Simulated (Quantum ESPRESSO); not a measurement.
# Core-hole calculation of the Sb K edge in Sb (Antimony, Pm-3m)

Aim: the near-edge shape at the Sb K edge of Sb (Antimony, Pm-3m), and what the core hole does to it.

Method: X-ray absorption near-edge structure, plane-wave PAW PBEsol, one-electron final states by a Lanczos continued fraction, in Quantum ESPRESSO 7.5.

Report form: the programs' logs are mostly left out.

This is not the structure that Sb takes at ambient pressure and room temperature (space group No. 166); it is a model or a phase of other conditions.

### 1. The structure

It takes space group Pm-3m (No. 221, cubic). The conventional cell has a = 3.160 Å, b = 3.160 Å, c = 3.160 Å, α = 90.00°, β = 90.00°, γ = 90.00°. Nearest to Sb lie 6 Sb at 3.16 Å.

As a file:

```cif
data_structure
_symmetry_space_group_name_H-M 'Pm-3m'
_symmetry_Int_Tables_number 221
_cell_length_a 3.1600
_cell_length_b 3.1600
_cell_length_c 3.1600
_cell_angle_alpha 90.000
_cell_angle_beta 90.000
_cell_angle_gamma 90.000
_cell_volume 31.55
loop_
_atom_site_label
_atom_site_type_symbol
_atom_site_symmetry_multiplicity
_atom_site_Wyckoff_symbol
_atom_site_fract_x
_atom_site_fract_y
_atom_site_fract_z
_atom_site_occupancy
Sb1 Sb 1 a 0.00000 0.00000 0.00000 1
```

### 2. Ground state of the crystal

The ground state comes first: it tells whether the system has a gap, which decides how the excited electron is treated.

The input, scf.in:

```
&control
   calculation='scf', prefix='x', pseudo_dir='../pp', outdir='tmp', tprnfor=.true.
/
&system
   ibrav=0, nat=1, ntyp=1, nbnd=7
   ecutwfc=40, ecutrho=220
   occupations='smearing', smearing='mv', degauss=0.015
/
&electrons
   conv_thr=1.0e-08, electron_maxstep=120
   mixing_beta=0.5
/
ATOMIC_SPECIES
Sb3 1.0 Sb.pbesol-n-kjpaw.UPF
CELL_PARAMETERS angstrom
  3.16000000 0.00000000 0.00000000
  0.00000000 3.16000000 0.00000000
  0.00000000 0.00000000 3.16000000
ATOMIC_POSITIONS crystal
Sb3  0.00000000 0.00000000 0.00000000
K_POINTS automatic
8 8 8 0 0 0
```

The input, Sb.pbesol-n-kjpaw.ld1.in:

```
&input
   title='Sb', zed=51., rel=1, iswitch=3, dft='PBESOL',
   config='[Kr] 5s2 5p3 4d10 5d-1'
/
&inputp
   file_pseudopw='Sb.pbesol-n-kjpaw.UPF', author='',
   lpaw=.true.,
   pseudotype=3,
   lloc=-1,
   rcloc=2.1,
   which_augfun='PSQ',
   rmatch_augfun_nc=.true.,
   nlcc=.true.,
   new_core_ps=.true.,
   rcore=2.0,
   tm=.true.,
   lgipaw_reconstruction=.true., use_paw_as_gipaw=.true.
/
6
5S  1  0  2.00  0.00  1.70  2.10  0.0
5S  1  0  0.00  6.30  1.70  2.10  0.0
5P  2  1  3.00  0.00  1.70  2.50  0.0
5P  2  1  0.00  6.30  1.70  2.50  0.0
5D  3  2  0.00  0.50  1.70  2.60  0.0
5D  3  2  0.00  4.30  1.70  2.60  0.0
```

Started as:

```sh
$ OMP_NUM_THREADS=1 mpirun --oversubscribe --bind-to none -np 4 pw.x -nk 4 -in scf.in > scf.out
```

Run time: 2.1 s. Hardware: 4 MPI ranks of Intel Xeon Platinum 8375C at 2.90GHz (Ice Lake), shared host; peak memory 0.06 GiB; 7.8 s of CPU time.

Absorbing atoms carry a label of their own (element plus a letter or digit), as the spectrum program needs them as separate species.

The mesh shows no gap, so the system is treated as a metal and the core electron is put at the Fermi level (neutral cell).

### 3. Spectrum without a core hole, Sb atom 1

This cheap baseline ignores the attraction of the hole: it shows the absorber's empty states as they are in the ground state.

The absorber has 6 Sb at 3.16 Å (octahedral, site symmetry m-3m).

The input, xspectra.in:

```
&input_xspectra
   calculation='xanes_dipole', edge='K'
   prefix='x', outdir='tmp', xiabs=1, xe0=5.7698
   xonly_plot=.false., x_save_file='xanes.sav'
   xniter=3000, xcheck_conv=20, xerror=0.005
   xcoordcrys=.false., xepsilon(1)=1, xepsilon(2)=0, xepsilon(3)=0
/
&plot
   xnepoint=501, xemin=-10, xemax=70, terminator=.true., cut_occ_states=.true.
   xgamma=0.4
/
&pseudos
   filecore='../Sb.wfc'
/
&cut_occ
   cut_desmooth=0.1, cut_stepl=0.05, cut_stepu=0.05, cut_ierror=1e-5
/
7 7 7 0 0 0
```

Started as:

```sh
$ OMP_NUM_THREADS=1 mpirun --oversubscribe --bind-to none -np 4 xspectra.x -nk 4 -in xspectra.in > xspectra.out
```

Elapsed: 7.3 s, on 4 MPI ranks; peak memory 0.07 GiB; 29 s of CPU time.

The core hole lives too briefly for so narrow a line (tabulated full width 9.2 eV). The run keeps xgamma small, and the tables are broadened afterwards: Lorentzian half width 4.58 eV (not a setting of the program: the run's 0.4 eV curve was folded afterwards with a further Lorentzian).

The Sb K spectrum, Sb atom 1, no core hole (energy from the energy zero of the input (xe0, at the border of filled and empty states); intensity scaled to a mean of 1 over the first 20 eV; folded afterwards to Lorentzian half width 4.58 eV; the points at xe0, where the cut of filled states can leave a spike, are interpolated):

```
E (eV)  intensity
  -2.0       0.58
  -1.5       0.63
  -1.0       0.69
  -0.5       0.76
   0.0       0.82
   0.5       0.89
   1.0       0.95
   1.5       1.01
   2.0       1.06
   2.5       1.11
   3.0       1.14
   3.5       1.16
   4.0       1.17
   4.5       1.17
   5.0       1.16
   5.5       1.14
   6.0       1.12
   6.5       1.09
   7.0       1.06
   7.5       1.04
   8.0       1.01
   8.5       0.99
   9.0       0.98
   9.5       0.96
  10.0       0.95
  10.5       0.94
  11.0       0.94
  11.5       0.93
  12.0       0.93
  12.5       0.93
  13.0       0.92
  13.5       0.92
  14.0       0.93
  14.5       0.93
  15.0       0.93
  15.5       0.93
  16.0       0.94
  16.5       0.95
  17.0       0.95
  17.5       0.96
  18.0       0.96
  18.5       0.97
  19.0       0.98
  19.5       0.98
  20.0       0.99
  20.5       1.00
  21.0       1.00
  21.5       1.01
  22.0       1.01
  22.5       1.01
  23.0       1.01
  23.5       1.01
  24.0       1.01
  24.5       1.00
  25.0       0.99
  25.5       0.98
  26.0       0.97
  26.5       0.96
  27.0       0.95
  27.5       0.94
  28.0       0.94
  28.5       0.93
  29.0       0.92
  29.5       0.92
  30.0       0.91
  30.5       0.90
  31.0       0.90
  31.5       0.89
  32.0       0.89
```

Main maxima below 30 eV (height): 4.2 eV (1.17) and 22.6 eV (1.01). A K edge sees empty p states on the absorber.

### 4. Reference energy of the supercell

The photon energy needs a difference of total energies, so the cell and mesh of the coming hole run are first run without a hole.

The input, scf.in:

```
&control
   calculation='scf', prefix='x', pseudo_dir='../pp', outdir='tmp', tprnfor=.true.
/
&system
   ibrav=0, nat=4, ntyp=1, nbnd=14
   ecutwfc=40, ecutrho=220
   occupations='smearing', smearing='mv', degauss=0.015
/
&electrons
   conv_thr=4.0e-08, electron_maxstep=120
   mixing_beta=0.5
/
ATOMIC_SPECIES
Sb 1.0 Sb.pbesol-n-kjpaw.UPF
CELL_PARAMETERS angstrom
  3.16000000 3.16000000 3.16000000
  -3.16000000 3.16000000 -3.16000000
  -3.16000000 -3.16000000 3.16000000
ATOMIC_POSITIONS crystal
Sb   0.00000000 0.00000000 0.00000000
Sb   0.00000000 0.50000000 0.50000000
Sb   0.50000000 0.00000000 0.50000000
Sb   0.50000000 0.50000000 0.00000000
K_POINTS automatic
6 6 6 0 0 0
```

Started as:

```sh
$ OMP_NUM_THREADS=1 mpirun --oversubscribe --bind-to none -np 4 pw.x -nk 4 -in scf.in > scf.out
```

The job ended after 6.1 s (4 MPI ranks; peak memory 0.11 GiB).

Reference energy: -705187.904 eV with the cores included.

### 5. The atom with a core hole

The frozen core must hold the hole, so the absorber gets a data set of its own.

The input, Sb.pbesol-n-kjpaw-1sch.ld1.in:

```
&input
   title='Sb', zed=51., rel=1, iswitch=3, dft='PBESOL',
   config='1s1 2s2 2p6 3s2 3p6 3d10 4s2 4p6 5s2 5p4 4d10 5d-1'
/
&inputp
   file_pseudopw='Sb.pbesol-n-kjpaw-1sch.UPF', author='',
   lpaw=.true.,
   pseudotype=3,
   lloc=-1,
   rcloc=2.1,
   which_augfun='PSQ',
   rmatch_augfun_nc=.true.,
   nlcc=.true.,
   new_core_ps=.true.,
   rcore=2.0,
   tm=.true.,
   zval=6,
   lgipaw_reconstruction=.true., use_paw_as_gipaw=.true.
/
6
5S  1  0  2.00  0.00  1.70  2.10  0.0
5S  1  0  0.00  6.30  1.70  2.10  0.0
5P  2  1  4.00  0.00  1.70  2.50  0.0
5P  2  1  0.00  6.30  1.70  2.50  0.0
5D  3  2  0.00  0.50  1.70  2.60  0.0
5D  3  2  0.00  4.30  1.70  2.60  0.0
```

Started as:

```sh
$ ld1.x < Sb.pbesol-n-kjpaw-1sch.ld1.in > Sb.pbesol-n-kjpaw-1sch.ld1.out
```

Run time: 0.93 s. Hardware: 1 MPI rank; peak memory 0.13 GiB.

Removing the core electron and adding it to the valence shell costs the free atom 30607.5 eV.

### 6. Supercell with XCH, Sb atom 1

The holes are 5.5 Å apart. The excited electron is kept in the cell, where it fills the lowest empty states and screens the hole.

scf.in, as its differences from that of step 4:

```diff
@@ -4,3 +4,3 @@
 &system
-   ibrav=0, nat=4, ntyp=1, nbnd=14
+   ibrav=0, nat=4, ntyp=2, nbnd=15
    ecutwfc=40, ecutrho=220
@@ -13,2 +13,3 @@
 ATOMIC_SPECIES
+Sb0 1.0 Sb.pbesol-n-kjpaw-1sch.UPF
 Sb 1.0 Sb.pbesol-n-kjpaw.UPF
@@ -19,3 +20,3 @@
 ATOMIC_POSITIONS crystal
-Sb   0.00000000 0.00000000 0.00000000
+Sb0  0.00000000 0.00000000 0.00000000
 Sb   0.00000000 0.50000000 0.50000000
```

Started as:

```sh
$ OMP_NUM_THREADS=1 mpirun --oversubscribe --bind-to none -np 4 pw.x -nk 4 -in scf.in > scf.out
```

The job ended after 8 s (4 MPI ranks; peak memory 0.11 GiB).

Energy with the hole: -674579.481 eV, cores included.

### 7. Spectrum with XCH, Sb atom 1

The Lanczos recursion gives the spectrum without computing empty bands; each polarisation needs a run of its own on the full k mesh. xe0 is set between filled and empty states, and states below it are cut, here at the Fermi level, which holds the excited electron. The file of filecore holds the core orbital, taken from the hole-free data set.

xspectra.in, as its differences from that of step 3:

```diff
@@ -2,3 +2,3 @@
    calculation='xanes_dipole', edge='K'
-   prefix='x', outdir='tmp', xiabs=1, xe0=5.7698
+   prefix='x', outdir='tmp', xiabs=1, xe0=6.148
    xonly_plot=.false., x_save_file='xanes.sav'
@@ -17,2 +17,2 @@
 /
-7 7 7 0 0 0
+5 5 5 0 0 0
```

Started as:

```sh
$ OMP_NUM_THREADS=1 mpirun --oversubscribe --bind-to none -np 4 xspectra.x -nk 4 -in xspectra.in > xspectra.out
```

Wall time 31 s (4 MPI ranks); peak memory 0.1 GiB.

The Sb K spectrum, Sb atom 1, excited-electron core hole (neutral cell) (energy from the energy zero of the input (xe0, at the border of filled and empty states); intensity scaled to a mean of 1 over the first 20 eV; folded afterwards to Lorentzian half width 4.58 eV; the points at xe0, where the cut of filled states can leave a spike, are interpolated):

```
E (eV)  intensity
  -2.0       0.57
  -1.4       0.64
  -0.8       0.72
  -0.2       0.79
   0.4       0.87
   1.0       0.95
   1.6       1.01
   2.2       1.06
   2.8       1.10
   3.4       1.11
   4.0       1.11
   4.6       1.09
   5.2       1.07
   5.8       1.04
   6.4       1.01
   7.0       0.99
   7.6       0.97
   8.2       0.96
   8.8       0.95
   9.4       0.95
  10.0       0.95
  10.6       0.94
  11.2       0.95
  11.8       0.95
  12.4       0.95
  13.0       0.95
  13.6       0.96
  14.2       0.97
  14.8       0.97
  15.4       0.98
  16.0       0.99
  16.6       1.01
  17.2       1.02
  17.8       1.03
  18.4       1.04
  19.0       1.05
  19.6       1.06
  20.2       1.07
  20.8       1.07
  21.4       1.07
  22.0       1.07
  22.6       1.07
  23.2       1.06
  23.8       1.05
  24.4       1.04
  25.0       1.03
  25.6       1.01
  26.2       1.00
  26.8       0.99
  27.4       0.98
  28.0       0.97
  28.6       0.97
  29.2       0.96
  29.8       0.96
  30.4       0.96
  31.0       0.95
  31.6       0.95
```

Main maxima below 30 eV (height): 3.6 eV (1.11) and 21.4 eV (1.07). 

### 8. Spectrum with XCH, other settings, Sb atom 1

A test of how far the spectrum depends on this setting.

Changed against the first core-hole run: k mesh from sound to coarse.

xspectra.in, as its differences from that of step 7:

```diff
@@ -17,2 +17,2 @@
 /
-5 5 5 0 0 0
+4 4 4 0 0 0
```

The job ended after 16 s (4 MPI ranks; peak memory 0.1 GiB; 65 s of CPU time).

These settings depart from the first run's and aren't meant as converged.

Against the first run the r.m.s. difference is 2 %. The highest intensity below 24 eV goes from 3.6 eV (1.11) to 3.3 eV (1.14).

```
E (eV)  first run  this run
  -2.0       0.57      0.62
  -0.5       0.75      0.81
   1.0       0.95      1.00
   2.5       1.08      1.12
   4.0       1.11      1.13
   5.5       1.05      1.06
   7.0       0.99      0.99
   8.5       0.96      0.95
  10.0       0.95      0.94
  11.5       0.95      0.93
  13.0       0.95      0.94
  14.5       0.97      0.95
  16.0       0.99      0.98
  17.5       1.02      1.00
  19.0       1.05      1.03
  20.5       1.07      1.05
  22.0       1.07      1.05
  23.5       1.05      1.03
  25.0       1.03      1.00
  26.5       1.00      0.97
  28.0       0.97      0.95
  29.5       0.96      0.94
  31.0       0.95      0.93
```

### 9. Spectrum with XCH, other settings, Sb atom 1

Changed against the first core-hole run: reconstruction radius r_paw to 5 bohr.

xspectra.in, as its differences from that of step 8:

```diff
@@ -12,3 +12,3 @@
 &pseudos
-   filecore='../Sb.wfc'
+   filecore='../Sb.wfc', r_paw(1)=5
 /
```

Run time: 14 s. Hardware: 4 MPI ranks; peak memory 0.1 GiB; 56 s of CPU time.

A radius that reaches the neighbours lies outside the range of the PAW reconstruction, so the change is an artefact.

This run also has another mesh (4×4×4 against 5×5×5), so part of the 50 % r.m.s. difference comes from the mesh. The highest intensity below 24 eV goes from 3.6 eV (1.11) to 2.5 eV (1.79).

```
E (eV)  first run  this run
  -2.0       0.57      1.03
  -0.5       0.75      1.36
   1.0       0.95      1.66
   2.5       1.08      1.79
   4.0       1.11      1.69
   5.5       1.05      1.44
   7.0       0.99      1.19
   8.5       0.96      0.99
  10.0       0.95      0.84
  11.5       0.95      0.72
  13.0       0.95      0.64
  14.5       0.97      0.57
  16.0       0.99      0.53
  17.5       1.02      0.49
  19.0       1.05      0.47
  20.5       1.07      0.46
  22.0       1.07      0.45
  23.5       1.05      0.45
  25.0       1.03      0.45
  26.5       1.00      0.46
  28.0       0.97      0.47
  29.5       0.96      0.50
  31.0       0.95      0.54
```

### 10. Supercell with FCH, Sb atom 1

The holes are 5.5 Å apart. The excited electron is left out and a uniform background balances the charge.

Changed against the first core-hole run: core hole to FCH.

scf.in, as its differences from that of step 6:

```diff
@@ -4,5 +4,6 @@
 &system
-   ibrav=0, nat=4, ntyp=2, nbnd=15
+   ibrav=0, nat=4, ntyp=2, nbnd=14
    ecutwfc=40, ecutrho=220
    occupations='smearing', smearing='mv', degauss=0.015
+   tot_charge=1
 /
```

Started as:

```sh
$ OMP_NUM_THREADS=1 mpirun --oversubscribe --bind-to none -np 4 pw.x -nk 4 -in scf.in > scf.out
```

Wall time 7.9 s (4 MPI ranks); peak memory 0.11 GiB; 31 s of CPU time.

Energy with the hole: -674585.502 eV, cores included.

### 11. Spectrum with FCH, Sb atom 1

Changed against the first core-hole run: core hole to FCH.

xspectra.in, as its differences from that of step 9:

```diff
@@ -2,3 +2,3 @@
    calculation='xanes_dipole', edge='K'
-   prefix='x', outdir='tmp', xiabs=1, xe0=6.148
+   prefix='x', outdir='tmp', xiabs=1, xe0=5.8437
    xonly_plot=.false., x_save_file='xanes.sav'
@@ -12,3 +12,3 @@
 &pseudos
-   filecore='../Sb.wfc', r_paw(1)=5
+   filecore='../Sb.wfc'
 /
@@ -17,2 +17,2 @@
 /
-4 4 4 0 0 0
+5 5 5 0 0 0
```

Started as:

```sh
$ OMP_NUM_THREADS=1 mpirun --oversubscribe --bind-to none -np 4 xspectra.x -nk 4 -in xspectra.in > xspectra.out
```

Wall time 29 s (4 MPI ranks); peak memory 0.1 GiB; 2 min of CPU time.

(Continued in part 2 of 2.)

[Logs are printed without paths, hosts, clocks, repeated set-up lines and the standing remarks that a program may print on its own settings, such as how far it seeks lower states.]

[Hosts, paths, dates, database ids (printed as entryN), source tags and the programs' standing remarks are cut or masked in the printed files.]

[Lists of maxima count a maximum above −3 eV only where it reaches 4 % of the highest in the window and stands out from its surroundings by 2 % of it (1.5 % where it reaches 55 %); shoulders and weaker maxima are passed over, and of the rest the first, up to two pre-edge ones and the few strongest are named.]
